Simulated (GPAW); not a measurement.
Entries from a set of simulations; values are calculated unless marked as measured.

### Geometry or basis: what sets the conductance of CN in line between two Fe chains

The cell holds 14 atoms: 12 Fe, 1 C and 1 N. Its edges and angles: a = 9.000 Å, b = 9.000 Å, c = 29.426 Å, α = 90.0°, β = 90.0°, γ = 90.0°. Regions: left lead, 6 atoms (6 Fe); channel, 2 atoms (1 C and 1 N); right lead, 6 atoms (6 Fe). Vacuum lies along a and b. The structure is stacked along c, and the current runs across the ab planes.

- method: GPAW LCAO, PAW setups; Landauer transmission from Green's functions with principal layers (ASE), zero bias (and 2 further levels or steps)
- program: GPAW 26.7.0
- settings of one run: DZP basis, PBE, grid spacing 0.18 Å, smearing width 0.1 eV, energies (-2, 2, 0.025) eV, broadening 0.0001 eV, 1×1×3 SCF mesh, 17 k-points along the leads, period 6.78 Å, temperature 300 K, bias (0.1, 0.2, 0.5, 1, 1.5, 2) V, collinear spin, starting moments on Fe, summing to 36 μB
- cost: 7 runs, 58 min in all on 1 thread of Arm Neoverse V1, shared host (the runs of this entry)
- notes: The leads kept an estimated spacing and the cell its length, so the junction may be under some tension or compression. The geometry comes from the orbital basis, which tends to overbind, and kept the symmetry of the start, so a structure of lower symmetry may lie lower. The currents use the zero-bias T(E) throughout, which holds only while the bias is small against the distance to the nearest feature. One magnetic start was tried; another order may lie lower.
- conductance: 0.498 G₀
- transmission at the Fermi level, mean of the spins: 0.496

In the dzp basis the junction conducts 0.498 G₀ at 300 K, with T = 0.496 as the mean of the two spins at the Fermi level; no smaller basis tried comes within 10 % of that conductance. Relaxation moved atoms by up to 0.15 Å and took the conductance from 0.941 to 0.498 G₀, as a ratio a larger change than the step from dzp to the minimal basis.

[Hosts, paths, dates, database ids (printed as entryN), source tags and the programs' standing remarks are cut or masked in the printed files.]
